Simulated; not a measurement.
## CH3 on W(110), longbridge start, 2x2 cell: photoemission fingerprints

Wanted: core-level shifts and unfolded surface bands for CH3 on W(110), longbridge start, 2x2 cell. Spin–orbit coupling is left out of the bands throughout.

Program: an electronic-structure code. Level of theory: DFT, PBE, plane-wave PAW, scalar-relativistic; PAW set soft_1. Results are calculated unless marked as measured.

## 1. Set-up

The cell holds 4 atoms: 4 W. Cell: a = 3.170 Å, b = 2.745 Å, c = 21.725 Å, α = 90.0°, β = 90.0°, γ = 54.7°. It derives from W. Vacuum lies along c.

## 2. The clean face

The clean face is the reference for what the added atoms change.

Input file input.yaml:

```yaml
crystal:
  lattice:
    - [3.17, 0.0, 0.0]
    - [1.585, 2.2415284964, 0.0]
    - [0.0, 0.0, 21.7245854891]
  atoms:
    - { symbol: W, position: [0.0, 0.0, 0.654769017] }
    - { symbol: W, position: [0.5, 0.0, 0.551589672] }
    - { symbol: W, position: [0.0, 0.0, 0.448410328] }
    - { symbol: W, position: [0.5, 0.0, 0.345230983] }
kpoints:
  mp_grid: { grid: [18, 18, 1] }
scf:
  occupations: { method: fermi_dirac, width: 0.05 }
  n_extra_bands: 12
hamiltonian:
  xc: pbe
  pseudopotentials: { kind: paw, paw: { folder: soft_1 } }
output:
  forces: true
  write_potential: true
  volumetric_format: []
  dos:
    projected: true
    de: 0.05
    e_range: [-30, 12]
    method: { smearing: { sigma: 0.1, scheme: gaussian } }
efield:
  axis: 3
  dipole_correction: true
relax:
  f_tol: 0.03
  max_steps: 50
  constraints: [{ sites: [2, 3] }]
```

Run with:

```console
dft run input.yaml --threads 8 --pin off --max-ram 40960MiB --backend cuda --events-out ev --progress --plain --runs-dir out
```

Numbers of over 12 decimals in the logs are rounded to 6 here.

What it wrote:

```text
The last accepted step is kept in <dir> (removed where the run ends without a failure and the disk answers)
scf.n_extra_bands = 12 over 28 filled bands (N_el = 56.0): the run solves 40 bands
Engine: dft, aarch64-unknown-linux-gnu
Pseudopotentials: kind: paw
Pseudopotential: W, paw, valence charge 14, recommended cutoff 420 eV (normal), soft_1/W.paw
Functional definition: PBE
  parameter kappa = 0.804
  parameter beta = 0.066725
  exchange = pbe_x(kappa = kappa, mu = beta*pi^2/3)
  correlation = pbe_c(beta = beta)
[...]
Crystal: 4 atoms, lattice volume = 154.367 Å³
Basis set: ecut = 420 eV, 3051 PW (Γ), exchange–correlation on 48×40×300 points (8 copies of the dense FFT grid, shifted against one another)
Bands: 40, of which v1, the nominal top of the filled ones, is band 28 counted from 1 (27 counted from 0)
Symmetry: 4 space group operations
k-points: 91 of 324
Non-local potential: W, projectors of the file, l = 0: 3, l = 1: 2, l = 2: 2, l = 3: 1
PAW form: soft (Blöchl's): semilocal exchange-correlation on the pseudo side does not see the compensation charge
PAW one-centre angular grid: W, 590 points (default); XC on 64 Gauss nodes
Initial density: superposition of atomic densities (neutral atoms: chi_scale 0, normalization atom)
Initial wavefunctions: pseudopotential atomic-orbital guess
[...]
Functional: x = pbe(κ = 0.804, μ = 0.219515), c = pbe(β = 0.066725)
SCF iter   1: F=—  HF=-41542.432139 eV  |F-HF|=—  |Δ(HF+E_count)|=         —  Δρ=4.43e-2  dr2=1.25e1  ethr=3.10e-3  p=0.000 e·Å  D=2.42e-13 V/Å  ΔV_dip=-0.00 eV  dr2_dipole=2.57e-9  V_vac-E_F(+/−)=6.89/6.89 eV  ⟨swp⟩=8.8  Hψ=17751  notcnv=0  defer=16
efield: sawtooth ramp at fractional position 0.9500 (placed from the atoms, in the widest stretch of the axis that holds none; the zero of the levels goes with the place), width 0.1000; the density the first Hamiltonian is built on has a dipole p = 0.000 e·Å; the dipole correction subtracts the counter field D = 2.42e-13 V/Å, which shifts the + side's vacuum level by -0.00 eV against the − side's; the planar-averaged density in the ramp window peaks in size at 2.3e-7 e/Å³
preconditioner: auto → LDOS  [metal: Δε(μ)=0.022 eV  Ē_g=6.404 eV  σ=0.050 eV  W_gap=0.11  n_scr=14 (ndim 8)  ℏωp=14.6 eV  f_vac=0.499  D(μ)=3.17/eV (n_scr^D=12)  β→1.0]
SCF iter   2: F=—  HF=-41541.153210 eV  |F-HF|=—  |Δ(HF+E_count)|=    1.28e0  Δρ=2.28e-2  dr2=1.98e0  ethr=3.10e-3  p=0.000 e·Å  D=1.04e-5 V/Å  ΔV_dip=-0.00 eV  dr2_dipole=7.93e-9  V_vac-E_F(+/−)=4.91/4.91 eV  ⟨swp⟩=3.6  Hψ=9720  notcnv=0  defer=120
[...]
SCF iter   7: F=-41540.778005 eV  HF=-41540.778003 eV  |F-HF|=2.12e-6  |Δ(HF+E_count)|=   2.99e-5  Δρ=5.56e-5  dr2=6.19e-6  ethr=4.02e-8  p=-0.000 e·Å  D=-2.44e-7 V/Å  ΔV_dip=0.00 eV  dr2_dipole=3.25e-12  V_vac-E_F(+/−)=4.92/4.92 eV  ⟨swp⟩=20.9  Hψ=40389  notcnv=0
SCF 1 converged in 7 iterations: F = -41540.778005 eV  dr2 = 6.19e-6
  greatest PAW one-centre occupation: 0.999 electrons in one spin orbital (limit 2), on the W atom at site 1 (counted from 0), in its partial waves of l = 0
relax step   1: F+E_penalty+E_count = -41540.77800514 eV  Δ(F+E_penalty+E_count) = +0.000e0 eV  max|allowed force component| = 6.831e-1 eV/Å  Δτ_max = 0.0000 Å  (7 SCF iters, dr2 threshold 2.25e-5 eV, accepted)
[...]
iter 1 solved again at ethr=9.20e-4 eV; its pass at ethr=3.10e-3 eV (dr2=5.15e-1 eV) is discarded
SCF iter   1: F=—  HF=-41540.766085 eV  |F-HF|=—  |Δ(HF+E_count)|=         —  Δρ=9.63e-3  dr2=5.38e-1  ethr=9.20e-4  p=-0.000 e·Å  D=-2.26e-7 V/Å  ΔV_dip=0.00 eV  dr2_dipole=1.28e-2  V_vac-E_F(+/−)=4.94/4.94 eV  ⟨swp⟩=1.5  Hψ=14807  notcnv=0  defer=51
efield: sawtooth ramp at fractional position 0.9500 (handed on by an earlier solve), width 0.1000; the density the first Hamiltonian is built on has a dipole p = -0.000 e·Å; the dipole correction subtracts the counter field D = -2.26e-7 V/Å, which shifts the + side's vacuum level by +0.00 eV against the − side's; the planar-averaged density in the ramp window peaks in size at 4.3e-6 e/Å³
preconditioner: auto → LDOS  [metal: Δε(μ)=0.011 eV  Ē_g=6.137 eV  σ=0.050 eV  W_gap=0.05  n_scr=14 (ndim 8)  ℏωp=14.6 eV  f_vac=0.508  D(μ)=2.61/eV (n_scr^D=12)  β→1.0]
[...]
SCF 2 converged in 6 iterations: F = -41540.700641 eV  dr2 = 5.27e-6
relax step   2: F+E_penalty+E_count = -41540.70064127 eV  Δ(F+E_penalty+E_count) = +7.736e-2 eV  max|allowed force component| = 1.690e0 eV/Å  Δτ_max = 0.1181 Å  (6 SCF iters, dr2 threshold 2.92e-5 eV, rejected (line search))
[...]
SCF 3 converged in 8 iterations: F = -41540.794601 eV  dr2 = 1.13e-8
relax step   3: F+E_penalty+E_count = -41540.79460085 eV  Δ(F+E_penalty+E_count) = -1.660e-2 eV  max|allowed force component| = 1.602e-1 eV/Å  Δτ_max = 0.0518 Å  (8 SCF iters, accepted)
[...]
relax step   4: F+E_penalty+E_count = -41540.79589547 eV  Δ(F+E_penalty+E_count) = -1.295e-3 eV  max|allowed force component| = 2.332e-2 eV/Å  Δτ_max = 0.0200 Å  (5 SCF iters, dr2 threshold 1.60e-6 eV, accepted)
[...]
SCF 5 converged in 3 iterations: F = -41540.795896 eV  dr2 = 6.01e-8
relax step   5: F+E_penalty+E_count = -41540.79589581 eV  Δ(F+E_penalty+E_count) = -3.435e-7 eV  max|allowed force component| = 2.326e-2 eV/Å  Δτ_max = 0.0000 Å  (3 SCF iters, accepted)
[...]
SCF converged after 3 iterations
Free energy (F): -41540.795896 eV
Harris-Foulkes:  -41540.795896 eV  (|F-HF|=1.52e-8)
Internal energy: -41540.773665 eV  (E = F + TS)
E sigma→0 (E₀):  -41540.784781 eV
Entropy (-TS):   -0.022231 eV (-5.558 meV/atom)
Fermi energy:    6.433182 eV
Dipole field:    D = 0.003219 V/Å  (p = 0.002746 e·Å, saw-weighted, corrected)
Work function:   Φ+ = 4.8487 eV   Φ− = 4.9186 eV
Levels:          The Fermi level and band energies are counted from a zero that moves with the ramp; work functions are not
--- Per-component energies (eV) ---
  E_band       = -1223.375841
  E_kinetic    = 1679.102767
  E_local      = -53568.389068  (includes V_loc(G=0)·N_el)
  E_nonlocal   = -100.520385
  E_hartree    = 26167.515610
  E_xc         = -1066.084162
  E_vxc        = -919.047868  (∫ρ·V_xc dr)
  E_paw        = -34311.031017  (= ΣΔE_a)
  E_vpaw       = -649.549254  (= ΣTr[D̂ρ^β])
  E_aug_tail   = 0.000592  (compensation charges beyond the density's cutoff)
  E_efield     = 0.000004  (sawtooth field / dipole correction)
  E_vefield    = 0.000137  (∫n·V_field dr)
  E_ewald      = 19658.631993
  E_smearing   = -0.022231  (= −TS)
  E_closure    = 0.000000  (closes the sum)
  Σ components = -41540.795896   (vs F -41540.795896, Δ=0.00e0)
--- Forces (eV/Å), atoms counted from 1 ---
  atom   1  W      0.00000000    -0.00000000    -0.00366816
  atom   2  W      0.00000000     0.00000000    -0.02325602
  atom   3  W      0.00000000    -0.00000000    -0.46052878
  atom   4  W     -0.00000000    -0.00000000     0.48726235
  max |Σ_I F_I| component: 1.91e-4 eV/Å
--- Band table (eV; the first three rows and the last of 91) ---
  k-point 0: bands = [... 24 lower, 5.0002, 5.0301, 5.2223, 5.7067, 6.0609, 7.0069, 7.2065, 8.1124, ... 8 higher]
  k-point 1: bands = [... 24 lower, 5.0392, 5.1725, 5.2275, 5.6377, 5.9003, 6.6314, 7.1427, 7.6818, ... 8 higher]
  k-point 2: bands = [... 24 lower, 5.1159, 5.2198, 5.4809, 5.5345, 5.5944, 5.9369, 6.9758, 6.9816, ... 8 higher]
  k-point 90: bands = [... 24 lower, 4.6587, 4.7851, 5.1484, 5.4699, 5.8467, 7.0535, 7.8104, 8.5182, ... 8 higher]
--- Relaxed structure (5 steps of the walk, 4 accepted, 0 SCFs on fresh bases) ---
  F+E_penalty+E_count = -41540.79589581 eV   max|allowed force component| = 2.326e-2 eV/Å
  atoms:
    - { symbol: W, position: [0, 0, 0.653307] }
    - { symbol: W, position: [0.500000, 0, 0.552920] }
    - { symbol: W, position: [0.0, 0.0, 0.448410] }
    - { symbol: W, position: [0.500000, 0.0, 0.345231] }
```

Run time: 4.3 s. Hardware: 1 × NVIDIA GB200 with 8 threads of Arm Neoverse V2, shared host; peak memory 1.4 GiB; 8.6 s of CPU time.

The steps of the relaxation:

| step | energy less that of the first step (eV) | largest force component (eV/Å) |
| --- | --- | --- |
| 1 | 0.0000 | 0.6831 |
| 2 | 0.0774 | 1.6901 |
| 3 | -0.0166 | 0.1602 |
| 4 | -0.0179 | 0.0233 |
| 5 | -0.0179 | 0.0233 |

Relaxation step 2 was tried and not accepted.

Forces are held to the 4 operations that the run works with; a distortion that breaks them can't arise in this run.

The atoms that moved most (Å):

| atom | dx | dy | dz | length |
| --- | --- | --- | --- | --- |
| W1 | 0.000 | 0.000 | -0.032 | 0.032 |
| W2 | 0.000 | 0.000 | 0.029 | 0.029 |

The relaxed structure:

```xyz
4
Lattice="3.1700 0.0000 0.0000 1.5850 2.2415 0.0000 0.0000 0.0000 21.7246" Properties=species:S:1:pos:R:3
W     0.0000    0.0000   14.1928
W     1.5850    0.0000   12.0120
W     0.0000    0.0000    9.7415
W     1.5850    0.0000    7.5000
```

This step gave:

* free energy: -41540.7959 eV
* energy at zero smearing: -41540.7848 eV
* smearing term TS: 0.02223 eV
* Fermi energy: 6.433 eV
* symmetry operations: 4
* zero of energy: Fermi level
* share of occupied states in no projected shell: 0.023 of the occupied states in the window
* DOS at the Fermi level: 2.629 states/eV/cell
* work function, upper face: 4.849 eV
* work function, lower face: 4.918 eV

From the Fermi level. Table of planar mean, electrostatic potential by z:

z (Å), planar mean, electrostatic potential (eV) and a bar from the least value:
```
      0.0        4.9 ##############################
      0.5        4.9 ##############################
      1.0        4.9 ##############################
      1.5        4.9 ##############################
      2.0        4.9 ##############################
      2.5        4.9 ##############################
      3.0        4.9 ##############################
      3.5        4.9 ##############################
      4.0        4.9 ##############################
      4.5        4.9 ##############################
      5.0        4.7 ##############################
      5.5        4.3 #############################
      6.0        2.9 ###########################
      6.5       -1.6 ######################
      7.0      -12.9 #######
      7.5      -18.1 #
      8.0      -13.1 #######
      8.5       -3.3 ####################
      9.0       -7.8 ##############
      9.5      -17.4 ##
     10.0      -17.4 ##
     10.5       -7.5 ##############
     11.0       -3.1 ####################
     11.5      -13.1 #######
     12.0      -18.7 
     12.5      -13.7 ######
     13.0       -3.9 ###################
     13.5       -8.9 #############
     14.0      -17.4 ##
     14.5      -16.2 ###
     15.0       -5.6 #################
     15.5        1.8 ##########################
     16.0        3.9 #############################
     16.5        4.6 ##############################
     17.0        4.8 ##############################
     17.5        4.8 ##############################
     18.0        4.8 ##############################
     18.5        4.8 ##############################
     19.0        4.8 ##############################
     19.5        4.8 ##############################
     20.0        4.8 ##############################
     20.5        4.8 ##############################
     21.0        4.9 ##############################
     21.5        4.9 ##############################
```

The spectra weight each projected shell by its atomic cross section (Dirac–Hartree–Slater) and angular factor, for linear light with the analyser at 10° from the polarisation. Broadening, on top of any smearing of the DOS itself: a Gaussian of 0.2 eV and a Lorentzian of 0.1 eV plus 0.08 times the binding energy (full widths), Fermi edge at 300 K. Each atom is damped by exp[−depth/(λ cos θ)], θ = 60° from the normal, λ from the universal curve. Curves are cut 10 eV under the photon energy, above any shell that the free atom's threshold puts out of reach, or at the lower edge of the window: 10.8 eV at 21.2 eV, 10.8 eV at 60 eV, 10.8 eV at 1486.7 eV, 10.8 eV at 2984.3 eV and 10.8 eV at 9251.7 eV. Dipole terms alone, which is rough above 3 keV; no background, satellites or final-state effects.

Share of each shell in the spectrum's area (%), by photon energy:

| shell | 21.2 eV | 60 eV | 1486.7 eV | 2984.3 eV | 9251.7 eV |
| --- | --- | --- | --- | --- | --- |
| W 6s | 0.1 | 0.5 | 3.8 | 5.4 | 16.5 |
| W 5d | 99.5 | 99.4 | 95.9 | 94.2 | 82.6 |

At the Fermi level the DOS is 2.63 states/eV a cell, and on the broadened curves W 5d holds 82 % of the total there.

## 3. Relaxation

System of this step: H3W16C. The cell holds 20 atoms: 3 H, 1 C and 16 W. Its edges and angles: a = 6.340 Å, b = 5.491 Å, c = 23.185 Å, α = 90.0°, β = 90.0°, γ = 54.7°. It derives from W. How the cell was made: adsorbate; added: CH3; site: longbridge; coverage 0.25 monolayer; cell: 2x2; on one face. Regions: ad, 4 atoms (3 H and 1 C); L1, 4 atoms (4 W); L2, 4 atoms (4 W); L3, 4 atoms (4 W); rest, 4 atoms (4 W). Vacuum lies along c.

Levels and vacuum steps follow bond lengths, so the atoms are relaxed first. 8 atoms are held to stand for the bulk. A dipole correction cancels the field between unlike faces.

Input file input.yaml:

```yaml
crystal:
  lattice:
    - [6.34, 0.0, 0.0]
    - [3.17, 4.4830569927, 0.0]
    - [0.0, 0.0, 23.1845854891]
  atoms:
    - { symbol: H, position: [0.41407803, 0.0, 0.676509205] }
    - { symbol: H, position: [0.070322814, 0.198525248, 0.676509205] }
    - { symbol: H, position: [0.26925429, 0.801474752, 0.676509205] }
    - { symbol: C, position: [0.250553643, 0.0, 0.660981646] }
    - { symbol: W, position: [0.0, 0.0, 0.61353633] }
    - { symbol: W, position: [0.5, 0.0, 0.61353633] }
    - { symbol: W, position: [0.0, 0.5, 0.61353633] }
    - { symbol: W, position: [0.5, 0.5, 0.61353633] }
    - { symbol: W, position: [0.75, 0.5, 0.516854485] }
    - { symbol: W, position: [0.25, 0.5, 0.516854485] }
    - { symbol: W, position: [0.75, 0.0, 0.516854485] }
    - { symbol: W, position: [0.25, 0.0, 0.516854485] }
    - { symbol: W, position: [0.0, 0.0, 0.42017264] }
    - { symbol: W, position: [0.5, 0.0, 0.42017264] }
    - { symbol: W, position: [0.0, 0.5, 0.42017264] }
    - { symbol: W, position: [0.5, 0.5, 0.42017264] }
    - { symbol: W, position: [0.75, 0.5, 0.323490795] }
    - { symbol: W, position: [0.25, 0.5, 0.323490795] }
    - { symbol: W, position: [0.75, 0.0, 0.323490795] }
    - { symbol: W, position: [0.25, 0.0, 0.323490795] }
kpoints:
  mp_grid: { grid: [6, 8, 1] }
scf:
  occupations: { method: fermi_dirac, width: 0.05 }
  n_extra_bands: 16
hamiltonian:
  xc: pbe
  pseudopotentials: { kind: paw, paw: { folder: soft_1 } }
output:
  forces: true
  write_potential: true
  volumetric_format: []
efield:
  axis: 3
  dipole_correction: true
relax:
  f_tol: 0.03
  max_steps: 45
  constraints: [{ sites: [12, 13, 14, 15, 16, 17, 18, 19] }]
```

What it wrote:

```text
[...]
concurrent solve slots: 7 of 8 are kept, ahead of what memory takes: no pass of the eigensolver takes more rounds on 7
[...]
Crystal: 20 atoms, lattice volume = 658.966 Å³
Basis set: ecut = 420 eV, 12865 PW (Γ), exchange–correlation on 90×80×320 points (8 copies of the dense FFT grid, shifted against one another)
Bands: 132, of which v1, the nominal top of the filled ones, is band 116 counted from 1 (115 counted from 0)
Symmetry: 1 space group operations
[...]
k-points: 26 of 48 (time reversal used)
[...]
SCF iter   1: F=—  HF=-166467.210752 eV  |F-HF|=—  |Δ(HF+E_count)|=         —  Δρ=5.17e-2  dr2=5.27e1  ethr=3.10e-3  p=-0.000 e·Å  D=-8.73e-7 V/Å  ΔV_dip=0.00 eV  dr2_dipole=2.95e0  V_vac-E_F(+/−)=7.02/7.02 eV  ⟨swp⟩=8.3  Hψ=17384  notcnv=0
[...]
SCF iter   2: F=—  HF=-166460.259853 eV  |F-HF|=—  |Δ(HF+E_count)|=    6.95e0  Δρ=2.53e-2  dr2=9.47e0  ethr=3.10e-3  p=0.142 e·Å  D=3.89e-2 V/Å  ΔV_dip=-0.90 eV  dr2_dipole=1.50e-2  V_vac-E_F(+/−)=3.80/4.70 eV  ⟨swp⟩=4.1  Hψ=9272  notcnv=0  defer=24
[...]
SCF iter   9: F=-166458.689182 eV  HF=-166458.689184 eV  |F-HF|=1.90e-6  |Δ(HF+E_count)|=   1.42e-6  Δρ=1.31e-5  dr2=3.40e-6  ethr=9.74e-9  p=0.187 e·Å  D=5.13e-2 V/Å  ΔV_dip=-1.19 eV  dr2_dipole=1.37e-6  V_vac-E_F(+/−)=3.74/4.93 eV  ⟨swp⟩=14.9  Hψ=36304  notcnv=0
SCF 1 converged in 9 iterations: F = -166458.689182 eV  dr2 = 3.40e-6
[...]
relax step   1: F+E_penalty+E_count = -166458.68918234 eV  Δ(F+E_penalty+E_count) = +0.000e0 eV  max|allowed force component| = 7.508e0 eV/Å  Δτ_max = 0.0000 Å  (9 SCF iters, dr2 threshold 2.25e-5 eV, accepted)
[...]
SCF 2 converged in 6 iterations: F = -166461.118493 eV  dr2 = 3.80e-5
[...]
relax step   3: F+E_penalty+E_count = -166461.85287878 eV  Δ(F+E_penalty+E_count) = -7.344e-1 eV  max|allowed force component| = 1.285e0 eV/Å  Δτ_max = 0.1947 Å  (6 SCF iters, dr2 threshold 1.00e-4 eV, accepted)
[...]
SCF 5 converged in 6 iterations: F = -166462.305068 eV  dr2 = 1.44e-5
[...]
relax step   6: F+E_penalty+E_count = -166462.37588410 eV  Δ(F+E_penalty+E_count) = -7.082e-2 eV  max|allowed force component| = 5.970e-1 eV/Å  Δτ_max = 0.2000 Å  (6 SCF iters, dr2 threshold 2.48e-5 eV, accepted)
[...]
relax step   9: F+E_penalty+E_count = -166462.88735850 eV  Δ(F+E_penalty+E_count) = -1.694e-1 eV  max|allowed force component| = 3.181e-1 eV/Å  Δτ_max = 0.1952 Å  (5 SCF iters, dr2 threshold 1.00e-4 eV, accepted)
[...]
SCF 11 converged in 6 iterations: F = -166463.006878 eV  dr2 = 2.04e-6
[...]
relax step  12: F+E_penalty+E_count = -166463.00782195 eV  Δ(F+E_penalty+E_count) = -9.435e-4 eV  max|allowed force component| = 3.927e-2 eV/Å  Δτ_max = 0.0580 Å  (6 SCF iters, dr2 threshold 1.30e-6 eV, accepted)
[...]
SCF converged after 6 iterations
[...]
--- Relaxed structure (13 steps of the walk, 13 accepted, 0 SCFs on fresh bases) ---
  F+E_penalty+E_count = -166463.00813935 eV   max|allowed force component| = 1.869e-2 eV/Å
  atoms:
    - { symbol: H, position: [0.410825, -0.040912, 0.703666] }
    - { symbol: H, position: [0.129720, -0.041004, 0.703662] }
    - { symbol: H, position: [0.440961, 0.617649, 0.712486] }
    - { symbol: C, position: [0.335235, -0.170849, 0.687034] }
    - { symbol: W, position: [-0.000188975, 0.00630053, 0.613435] }
    - { symbol: W, position: [0.493870, 0.00624957, 0.613510] }
    - { symbol: W, position: [-0.00529211, 0.510533, 0.610894] }
    - { symbol: W, position: [0.503740, 0.492573, 0.613403] }
    - { symbol: W, position: [0.748920, 0.501233, 0.518347] }
    - { symbol: W, position: [0.250043, 0.501072, 0.518394] }
    - { symbol: W, position: [0.747886, 0.00403652, 0.517234] }
    - { symbol: W, position: [0.250040, -0.00011089, 0.517935] }
    - { symbol: W, position: [0.0, 0.0, 0.42017264] }
    - { symbol: W, position: [0.500000, 0.0, 0.42017264] }
    - { symbol: W, position: [-2.7755575615628914e-17, 0.5, 0.42017264] }
    - { symbol: W, position: [0.500000, 0.5, 0.42017264] }
    - { symbol: W, position: [0.750000, 0.5, 0.323490795] }
    - { symbol: W, position: [0.250000, 0.5, 0.323490795] }
    - { symbol: W, position: [0.750000, 0.0, 0.323490795] }
    - { symbol: W, position: [0.250000, 0.0, 0.323490795] }
```

Run time: 21 s. Hardware: 1 × NVIDIA GB200 with 8 threads; peak memory 1.5 GiB; 68 s of CPU time.

Step by step:

| step | energy less that of the first step (eV) | largest force component (eV/Å) |
| --- | --- | --- |
| 1 | 0.0000 | 7.5080 |
| 2 | -2.4293 | 1.9204 |
| 3 | -3.1637 | 1.2850 |
| 4 | -3.4953 | 0.6154 |
| 5 | -3.6159 | 0.3290 |
| 6 | -3.6867 | 0.5970 |
| 7 | -3.8329 | 0.7465 |
| 8 | -4.0287 | 0.6732 |
| 9 | -4.1982 | 0.3181 |
| 10 | -4.2838 | 0.1650 |
| 11 | -4.3177 | 0.0771 |
| 12 | -4.3186 | 0.0393 |
| 13 | -4.3190 | 0.0187 |

The atoms that moved most (Å):

| atom | dx | dy | dz | length |
| --- | --- | --- | --- | --- |
| H2 | -0.383 | -1.074 | 0.630 | 1.302 |
| H3 | 0.506 | -0.824 | 0.834 | 1.277 |
| C4 | -0.005 | -0.766 | 0.604 | 0.975 |
| H1 | -0.150 | -0.183 | 0.630 | 0.673 |
| W7 | 0.000 | 0.047 | -0.061 | 0.077 |
| W10 | 0.004 | 0.005 | 0.036 | 0.036 |
| W9 | -0.003 | 0.006 | 0.035 | 0.035 |
| W5 | 0.019 | 0.028 | -0.002 | 0.034 |

Numbers from this step:

| Property | Result |
| --- | --- |
| free energy | -166463.0081 eV |
| energy at zero smearing | -166462.9582 eV |
| smearing term TS | 0.09992 eV |
| Fermi energy | 6.318 eV |
| symmetry operations | 1 |
| work function, upper face | 3.677 eV |
| work function, lower face | 4.902 eV |

The relaxation ends 216 meV an atom lower, with a largest force component of 0.019 eV/Å on the free atoms. For the work function, upper face, step 2 gave 4.85 eV; this run, with 20 atoms, gives 3.68 eV (-24 %).

(Continued in part 2 of 4.)

[Logs are printed without paths, hosts, clocks, repeated set-up lines and the standing remarks that a program may print on its own settings, such as how far it seeks lower states.]

[Hosts, paths, dates, database ids (printed as entryN), source tags and the programs' standing remarks are cut or masked in the printed files.]

[Maps of the electrostatic potential energy from the program leave out the sawtooth potential of an applied field or a dipole correction, so their vacuum need not be flat; work functions include it.]
